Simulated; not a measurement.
**Current across vacuum gaps: Pt(111) / 4.0 Å vacuum / Pt(111) and others**

The current across several gaps between the same faces, first Pt(111) / 4.0 Å vacuum / Pt(111).

Main program and level: unnamed code; plane-wave DFT, PBE, PAW files; density and current solved under bias between two reservoirs (Landauer), atoms on ideal sites.

## (1) The structure

The cell holds 22 atoms: 22 Pt. Cell: a = 2.773 Å, b = 2.773 Å, c = 63.285 Å, α = 90.0°, β = 90.0°, γ = 120.0°. It derives from Pt. Regions: left lead, 11 atoms (11 Pt); right lead, 11 atoms (11 Pt). Vacuum lies along c.

## (2) Gap of 4.0 Å

The density is solved on a 8×8 mesh with one point along the slab's normal, since vacuum closes the cell; the transmission takes a finer 18×18 mesh, because tunnelling weighs small parts of the zone. The current is taken at 300 K, and the energy step of 0.036 eV resolves that Fermi function; the density is filled with the wider smearing of 0.1 eV, which the coarser mesh needs. The outer part of each lead acts as a reservoir.

input.yaml

```yaml
crystal:
  lattice:
    - [2.7731313745, 0.0, 0.0]
    - [-1.3865656872, 2.4016022183, 0.0]
    - [0.0, 0.0, 63.2850457142]
  atoms:
    - { symbol: Pt, position: [0.0, 0.0, 0.1106106493] }
    - { symbol: Pt, position: [0.3333333333, 0.6666666667, 0.1463892801] }
    - { symbol: Pt, position: [0.6666666667, 0.3333333333, 0.1821679109] }
    - { symbol: Pt, position: [0.0, 0.0, 0.2179465417] }
    - { symbol: Pt, position: [0.3333333333, 0.6666666667, 0.2537251725] }
    - { symbol: Pt, position: [0.6666666667, 0.3333333333, 0.2895038033] }
    - { symbol: Pt, position: [0.0, 0.0, 0.3252824341] }
    - { symbol: Pt, position: [0.3333333333, 0.6666666667, 0.3610610649] }
    - { symbol: Pt, position: [0.6666666667, 0.3333333333, 0.3968396957] }
    - { symbol: Pt, position: [0.0, 0.0, 0.4326183265] }
    - { symbol: Pt, position: [0.3333333333, 0.6666666667, 0.4683969573] }
    - { symbol: Pt, position: [0.0, 0.0, 0.5316030427] }
    - { symbol: Pt, position: [0.3333333333, 0.6666666667, 0.5673816735] }
    - { symbol: Pt, position: [0.6666666667, 0.3333333333, 0.6031603043] }
    - { symbol: Pt, position: [0.0, 0.0, 0.6389389351] }
    - { symbol: Pt, position: [0.3333333333, 0.6666666667, 0.6747175659] }
    - { symbol: Pt, position: [0.6666666667, 0.3333333333, 0.7104961967] }
    - { symbol: Pt, position: [0.0, 0.0, 0.7462748275] }
    - { symbol: Pt, position: [0.3333333333, 0.6666666667, 0.7820534583] }
    - { symbol: Pt, position: [0.6666666667, 0.3333333333, 0.8178320891] }
    - { symbol: Pt, position: [0.0, 0.0, 0.8536107199] }
    - { symbol: Pt, position: [0.3333333333, 0.6666666667, 0.8893893507] }
kpoints:
  mp_grid: { grid: [8, 8, 1] }
hamiltonian:
  xc: pbe
scf:
  occupations: { method: fermi_dirac, width: 0.1 }
  max_iter: 80
output:
  current_voltage:
    leads: [[4, 5], [15, 16]]
    bias: [0.4, 0.8]
    kmesh: [18, 18]
    de: 0.036
    electrode_ends: [10, 11]
  write_potential: true
  write_density: true
  volumetric_format: npy
  elf: true
```

Command:

```console
$ dft run input.yaml --threads 8 --pin off --max-ram 15360MiB --backend cpu --events-out ev --progress --plain --runs-dir out
```

Numbers of over 12 decimals in the logs are rounded to 6 here.

Log:

```text
Engine: dft, aarch64-unknown-linux-gnu
Pseudopotentials: kind: paw
Pseudopotential: Pt, paw, valence charge 18, recommended cutoff 420 eV (normal), Pt.paw
Functional definition: PBE
  parameter kappa = 0.804
  parameter beta = 0.066725
  exchange = pbe_x(kappa = kappa, mu = beta*pi^2/3)
  correlation = pbe_c(beta = beta)
Crystal: 22 atoms, lattice volume = 421.476 Å³
Basis set: ecut = 420 eV, 8299 PW (Γ)
Bands: 238, of which v1, the nominal top of the filled ones, is band 198 counted from 1 (197 counted from 0)
Symmetry: 12 space group operations
Space group: P-3m1 (ITA 164), of the structure as read, at distance tolerance 7.5e-5 Å
k-points: 10 of 64
Non-local potential: Pt, projectors of the file, l = 0: 3, l = 1: 2, l = 2: 2, l = 3: 1
PAW form: soft (Blöchl's): semilocal exchange-correlation on the pseudo side does not see the compensation charge
PAW one-centre angular grid: Pt, 590 points (default); XC on 64 Gauss nodes
Initial density: superposition of atomic densities (neutral atoms: chi_scale 0, normalization atom), corrected by the library's trained network
Initial wavefunctions: pseudopotential atomic-orbital guess
Functional: x = pbe(κ = 0.804, μ = 0.219515), c = pbe(β = 0.066725)
SCF iter   1: F=—  HF=-275504.328743 eV  |F-HF|=—  |Δ(HF+E_count)|=         —  Δρ=1.83e-2  dr2=6.43e1  ethr=1.77e-3  ⟨swp⟩=7.1  Hψ=9127  notcnv=0  defer=78
preconditioner: auto → LDOS  [metal: Δε(μ)=0.010 eV  Ē_g=8.301 eV  σ=0.100 eV  W_gap=0.02  n_scr=132 (ndim 8)  ℏωp=26.8 eV  f_vac=0.188  D(μ)=39.36/eV (n_scr^D=460)  β→1.0]
SCF iter   2: F=—  HF=-275504.153656 eV  |F-HF|=—  |Δ(HF+E_count)|=   1.75e-1  Δρ=2.56e-3  dr2=2.61e-1  ethr=1.77e-3  ⟨swp⟩=1.4  Hψ=2763  notcnv=0  defer=109
SCF iter   3: F=—  HF=-275504.159815 eV  |F-HF|=—  |Δ(HF+E_count)|=   6.16e-3  Δρ=1.24e-3  dr2=2.00e-2  ethr=6.59e-5  ⟨swp⟩=1.8  Hψ=2330  notcnv=0  defer=120
SCF iter   4: F=—  HF=-275504.160287 eV  |F-HF|=—  |Δ(HF+E_count)|=   4.73e-4  Δρ=7.27e-4  dr2=8.29e-3  ethr=5.06e-6  ⟨swp⟩=2.4  Hψ=3507  notcnv=0  defer=120
SCF iter   5: F=—  HF=-275504.159581 eV  |F-HF|=—  |Δ(HF+E_count)|=   7.06e-4  Δρ=3.02e-4  dr2=1.26e-3  ethr=2.09e-6  ⟨swp⟩=2.1  Hψ=3203  notcnv=0  defer=120
SCF iter   6: F=—  HF=-275504.159500 eV  |F-HF|=—  |Δ(HF+E_count)|=   8.09e-5  Δρ=1.04e-4  dr2=2.33e-4  ethr=3.19e-7  ⟨swp⟩=1.8  Hψ=2803  notcnv=0  defer=120
SCF iter   7: F=—  HF=-275504.159516 eV  |F-HF|=—  |Δ(HF+E_count)|=   1.59e-5  Δρ=4.91e-5  dr2=3.99e-5  ethr=5.88e-8  ⟨swp⟩=1.7  Hψ=2734  notcnv=0  defer=120
SCF iter   8: F=—  HF=-275504.160829 eV  |F-HF|=—  |Δ(HF+E_count)|=   1.31e-3  Δρ=1.97e-5  dr2=6.44e-6  ethr=1.01e-8  ⟨swp⟩=1.8  Hψ=2506  notcnv=0  defer=120
SCF iter   9: F=—  HF=-275504.160829 eV  |F-HF|=—  |Δ(HF+E_count)|=   2.20e-8  Δρ=5.56e-6  dr2=4.83e-7  ethr=1.63e-9  ⟨swp⟩=2.1  Hψ=3252  notcnv=0  defer=120
SCF iter  10: F=-275504.160829 eV  HF=-275504.160829 eV  |F-HF|=5.76e-8  |Δ(HF+E_count)|=   3.99e-8  Δρ=1.56e-6  dr2=6.08e-8  ethr=2.53e-11  ⟨swp⟩=12.1  Hψ=9399  notcnv=0
SCF 1 converged in 10 iterations: F = -275504.160829 eV  dr2 = 6.08e-8
  greatest PAW one-centre occupation: 1.000 electrons in one spin orbital (limit 2), on the Pt atom at site 13 (counted from 0), in its partial waves of l = 0
bias +0 V, iteration  1: dr2 1.40e-1 eV, mean Fermi level 17.1744 eV
bias +0 V, iteration  2: dr2 4.19e-3 eV, mean Fermi level 17.1720 eV
bias +0 V, iteration  3: dr2 2.37e-3 eV, mean Fermi level 17.1757 eV
bias +0 V, iteration  4: dr2 3.08e-4 eV, mean Fermi level 17.1752 eV
bias +0 V, iteration  5: dr2 7.76e-5 eV, mean Fermi level 17.1758 eV
bias +0 V, iteration  6: dr2 9.42e-6 eV, mean Fermi level 17.1756 eV
bias +0 V, iteration  7: dr2 2.76e-6 eV, mean Fermi level 17.1759 eV
bias +0 V, iteration  8: dr2 3.84e-7 eV, mean Fermi level 17.1757 eV
bias +0 V, iteration  9: dr2 6.59e-8 eV, mean Fermi level 17.1757 eV
bias +0.4 V, iteration  1: dr2 1.28e3 eV, mean Fermi level 17.1901 eV
bias +0.4 V, iteration  2: dr2 2.76e2 eV, mean Fermi level 17.1792 eV
bias +0.4 V, iteration  3: dr2 1.78e0 eV, mean Fermi level 17.1748 eV
bias +0.4 V, iteration  4: dr2 1.91e-1 eV, mean Fermi level 17.1765 eV
bias +0.4 V, iteration  5: dr2 7.38e-3 eV, mean Fermi level 17.1768 eV
bias +0.4 V, iteration  6: dr2 5.14e-4 eV, mean Fermi level 17.1765 eV
bias +0.4 V, iteration  7: dr2 3.46e-5 eV, mean Fermi level 17.1765 eV
bias +0.4 V, iteration  8: dr2 1.39e-5 eV, mean Fermi level 17.1763 eV
bias +0.4 V, iteration  9: dr2 5.40e-6 eV, mean Fermi level 17.1765 eV
bias +0.4 V, iteration 10: dr2 6.77e-7 eV, mean Fermi level 17.1764 eV
bias +0.4 V, iteration 11: dr2 5.80e-8 eV, mean Fermi level 17.1764 eV
bias +0.8 V, iteration  1: dr2 1.51e-1 eV, mean Fermi level 17.1784 eV
bias +0.8 V, iteration  2: dr2 4.46e-2 eV, mean Fermi level 17.1771 eV
bias +0.8 V, iteration  3: dr2 8.41e-4 eV, mean Fermi level 17.1774 eV
bias +0.8 V, iteration  4: dr2 8.71e-5 eV, mean Fermi level 17.1772 eV
bias +0.8 V, iteration  5: dr2 1.43e-5 eV, mean Fermi level 17.1773 eV
bias +0.8 V, iteration  6: dr2 2.12e-6 eV, mean Fermi level 17.1772 eV
bias +0.8 V, iteration  7: dr2 8.31e-7 eV, mean Fermi level 17.1772 eV
bias +0.8 V, iteration  8: dr2 1.52e-7 eV, mean Fermi level 17.1772 eV
bias +0.8 V, iteration  9: dr2 1.92e-8 eV, mean Fermi level 17.1772 eV
transmission: 137 of 1369 steps passed
transmission: 275 of 1369 steps passed
[...]
transmission: 1443 of 1443 steps passed
WARN: The output density's exchange-correlation potential varies sharply where the density is thin. Do not read a vacuum level from v_tot or v_xc, or from such a field of the output density. On a cell that repeats whose density bears no net charge and no dipole along the vacuum's axis use v_es (v_loc + v_h of the components); under efield.dipole_correction with no amplitude use v_es + v_field, which holds any externa [...]
SCF converged after 10 iterations
Free energy (F): -275504.160829 eV
Harris-Foulkes:  -275504.160829 eV  (|F-HF|=5.76e-8)
Internal energy: -275502.852678 eV  (E = F + TS)
E sigma→0 (E₀):  -275503.506753 eV
Entropy (-TS):   -1.308150 eV (-59.461 meV/atom)
Fermi energy:    17.170416 eV
--- Per-component energies (eV) ---
  E_band       = -5241.068411
  E_kinetic    = 14033.020239
  E_local      = -712878.066867  (includes V_loc(G=0)·N_el)
  E_nonlocal   = 4396.811430
  E_hartree    = 351109.335021
  E_xc         = -5760.774400
  E_vxc        = -6664.554081  (∫ρ·V_xc dr)
  E_paw        = -207988.271848  (= ΣΔE_a)
  E_vpaw       = -6347.060699  (= ΣTr[D̂ρ^β])
  E_aug_tail   = 0.004453  (compensation charges beyond the density's cutoff)
  E_ewald      = 281585.089293
  E_smearing   = -1.308150  (= −TS)
  E_closure    = -0.000000  (closes the sum)
  Σ components = -275504.160829   (vs F -275504.160829, Δ=0.00e0)
--- Band table (eV; the first three rows and the last of 10) ---
  k-point 0: bands = [... 194 lower, 15.9466, 15.9486, 15.9486, 16.1463, 16.2570, 16.2570, 16.2592, 16.2592, ... 36 higher]
  k-point 1: bands = [... 194 lower, 15.8261, 15.9617, 16.0103, 16.0125, 16.1109, 16.2916, 16.2924, 16.2952, ... 36 higher]
  k-point 2: bands = [... 194 lower, 16.1492, 16.2167, 16.2190, 16.2904, 16.3790, 16.3819, 16.6618, 16.6656, ... 36 higher]
  k-point 9: bands = [... 194 lower, 17.2064, 17.2067, 17.2229, 17.2262, 21.0963, 21.0970, 21.0987, 21.1005, ... 36 higher]
--- Current–voltage curve ---
  leads      : [4, 5] from 7.00 to 29.64 and [15, 16] from 33.64 to 56.29 Å, reservoirs outside 21.41 and 41.88
  electrodes : end at 29.64 and 33.64 Å
  density    : 251 bands, filled at a thermal energy of 1.000e-1 eV; current at 300 K
  bias (V)   current (A)   every other point   every other energy   edges, levels   drop (V)   electrons moved   misfit (meV)   iterations
        +0      0.0000e0            0.0000e0             0.0000e0        0.0000e0     +0.000            0.00e0           27.6   9
      +0.4     7.2813e-6           7.0454e-6            7.2706e-6       3.1397e-8     +0.375           7.06e-3           28.5   11
      +0.8     1.3988e-5           1.3423e-5            1.3986e-5       5.0027e-9     +0.753           1.42e-2           29.4   9
  At 0 V the conductance is 1.9775e-5 S, 2.9692e14 S/m².
```

Run time: 4.7 min. Hardware: 8 threads of Arm Neoverse V1, shared host; peak memory 5.5 GiB.

Reading the cycles: dr2 is the Hartree energy of the density residual (eV), the measure of convergence; HF is the Harris–Foulkes estimate of the energy, which meets the free energy F at convergence.

Numbers from this step:

- free energy: -275504.1608 eV
- energy at zero smearing: -275503.5068 eV
- Fermi energy: 17.17 eV
- conductance at 0 V: 2.97e14 S/m²
- conductance at 0 V per cell: 0.2552 G₀
- current at 0.4 V: 7.28e-6 A
- voltage drop at 0.4 V: 0.3747 V
- current at 0.8 V: 1.40e-5 A
- voltage drop at 0.8 V: 0.7525 V
- cell area: 6.660 Å²
- I/V at the lowest positive bias, per cell: 0.2349 G₀

Cell area 6.660 Å². Current through one cell, I against bias:

```csv
bias (V),"current through one cell, I (μA)"
0.000,0
0.400,7.28
0.800,14.0
```

Curves for up to five of the biases; the window between the two Fermi levels is ±V/2. The transmission per spin, zone mean by energy, zero at the mean Fermi level; read off at these points:

```
energy (eV)    0 V  0.4 V  0.8 V
     -0.684      -      -  0.346
     -0.648      -      -  0.339
     -0.612      -      -  0.339
     -0.576      -      -  0.345
     -0.540      -      -  0.336
     -0.504      -      -  0.315
     -0.468      -  0.309  0.327
     -0.432      -  0.325  0.321
     -0.396      -  0.336  0.290
     -0.360      -  0.346  0.253
     -0.324      -  0.344  0.260
     -0.288  0.369  0.328  0.262
     -0.252  0.342  0.314  0.251
     -0.216  0.343  0.301  0.242
     -0.180  0.343  0.289  0.234
     -0.144  0.340  0.282  0.246
     -0.108  0.303  0.271  0.230
     -0.072  0.287  0.261  0.221
     -0.036  0.275  0.235  0.223
      0.000  0.245  0.227  0.229
      0.036  0.239  0.228  0.220
      0.072  0.227  0.203  0.221
      0.108  0.237  0.197  0.212
      0.144  0.200  0.197  0.205
      0.180  0.188  0.190  0.204
      0.216  0.183  0.186  0.212
      0.252  0.177  0.187  0.201
      0.288  0.173  0.196  0.194
      0.324      -  0.182  0.194
      0.360      -  0.180  0.192
      0.396      -  0.181  0.189
      0.432      -  0.178  0.191
      0.468      -  0.177  0.208
      0.504      -      -  0.191
      0.540      -      -  0.178
      0.576      -      -  0.171
      0.612      -      -  0.170
      0.648      -      -  0.165
      0.684      -      -  0.162
```

The open channels of the leads at 0 V, zone mean by energy, zero at the Fermi level:

```
energy (eV)  channels left  channels right
     -0.288           1.84            1.84
     -0.252           1.97            1.97
     -0.216           2.06            2.06
     -0.180           2.08            2.08
     -0.144           2.04            2.04
     -0.108           1.93            1.93
     -0.072           1.90            1.90
     -0.036           1.95            1.95
      0.000           1.86            1.86
      0.036           1.79            1.79
      0.072           1.72            1.72
      0.108           1.60            1.60
      0.144           1.44            1.44
      0.180           1.23            1.23
      0.216           1.16            1.16
      0.252           1.21            1.21
      0.288           1.05            1.05
```

The Hartree potential energy less that at 0 V, planar mean by z:

```
z (Å)  0.4 V (eV)  0.8 V (eV)
  0.0    -0.00249    -0.00104
  2.5      0.0901       0.183
  5.0       0.179       0.360
  7.5       0.200       0.400
 10.0       0.199       0.399
 12.5       0.196       0.394
 15.0       0.191       0.384
 17.5       0.188       0.378
 20.0       0.186       0.373
 22.5       0.190       0.379
 25.0       0.194       0.390
 27.5       0.194       0.388
 30.0       0.186       0.371
 32.5      -0.140      -0.283
 35.0      -0.178      -0.362
 37.5      -0.184      -0.374
 40.0      -0.189      -0.381
 42.5      -0.193      -0.389
 45.0      -0.196      -0.394
 47.5      -0.195      -0.391
 50.0      -0.196      -0.392
 52.5      -0.197      -0.395
 55.0      -0.198      -0.397
 57.5      -0.198      -0.393
 60.0      -0.124      -0.243
 62.5     -0.0315     -0.0589
```

ELF in the ca plane at fractional y = 0.667, with atoms of Pt within 0.2 Å of it. It is the smooth field of the valence electrons, not physical close to the nuclei.

Ten even steps from '0' (0.00) to '9' (0.67), each cell a mean:
```
54444665333343334565444566433334432100000000
54444565333343334665444566433344432100000000
54334454334555333454333454333455543210000000
33223333346898533343322333334789753210000000
32222333347999633333212333335899963210000000
32222333347999633333212333335899963210000000
33223333346898533333322333334799853210000000
43334444334565433444333454333456543210000000
```
Columns run along c (16.0 Å, from fractional 0.72 to 0.97 of the cell), rows up along a (2.8 Å). Atoms in or near the plane, at fractional coordinates: Pt at (0.78, 0.33), Pt at (0.89, 0.33).

Electrostatic potential energy in the ca plane at fractional y = 0.667, with atoms of Pt within 0.2 Å of it. With pseudopotentials it is smooth inside the atoms' cores, unlike the true potential.

Ten even steps from '0' (-54 eV) to '9' (23 eV), each cell a mean:
```
57887557899889998656898755799988999999999999
57887557899889998656898755799988999999999999
78998778998667898767899877899766799999999999
89999889985213799888999988998411489999999999
99999999973000489999999999996100169999999999
99999999973000489999999999996100169999999999
89999889985112689989999988998411379999999999
78998778998656898877899877899755799999999999
```
Columns run along c (16.0 Å, from fractional 0.72 to 0.97 of the cell; values clipped at the 3rd and 97th percentile), rows up along a (2.8 Å). Atoms in or near the plane, at fractional coordinates: Pt at (0.78, 0.33), Pt at (0.89, 0.33).

Valence density in the ca plane at fractional y = 0.667, with atoms of Pt within 0.2 Å of it. It is the smooth field of the valence electrons, not physical close to the nuclei.

Values in units of 1e0 e/Å³, 5 rows by 16 columns, each cell a mean:
```
1.0 0.8 1.5 0.3 0.4 0.3 1.5 0.7 1.1 1.2 0.3 0.4 0.1 0.0 0.0 0.0
0.7 0.5 0.9 0.4 1.4 0.4 1.0 0.5 0.7 0.7 0.6 1.3 0.2 0.0 0.0 0.0
0.3 0.2 0.3 1.3 7.3 1.1 0.4 0.2 0.3 0.3 2.5 6.7 0.4 0.0 0.0 0.0
0.2 0.2 0.3 1.6 8.9 1.4 0.3 0.2 0.2 0.3 3.1 8.2 0.5 0.0 0.0 0.0
0.5 0.4 0.7 0.6 2.7 0.6 0.6 0.4 0.6 0.6 1.0 2.5 0.2 0.0 0.0 0.0
```
Columns run along c (16.0 Å, from fractional 0.72 to 0.97 of the cell), rows up along a (2.8 Å). Atoms in or near the plane, at fractional coordinates: Pt at (0.78, 0.33), Pt at (0.89, 0.33).

I/V at 0.4 V is 0.2349 G0 per cell.

By hand: at 0.8 V the transmission averages 0.225 per spin between −V/2 and V/2, so I ≈ G0 T V = 7.748×10⁻⁵ S × 0.225 × 0.8 V = 1.4e-5 A, against 1.4e-5 A from the program's sum.

[end of part 1 of 2]

[Logs are printed without paths, hosts, clocks, repeated set-up lines and the standing remarks that a program may print on its own settings, such as how far it seeks lower states.]

[Hosts, paths, dates, database ids (printed as entryN), source tags and the programs' standing remarks are cut or masked in the printed files.]
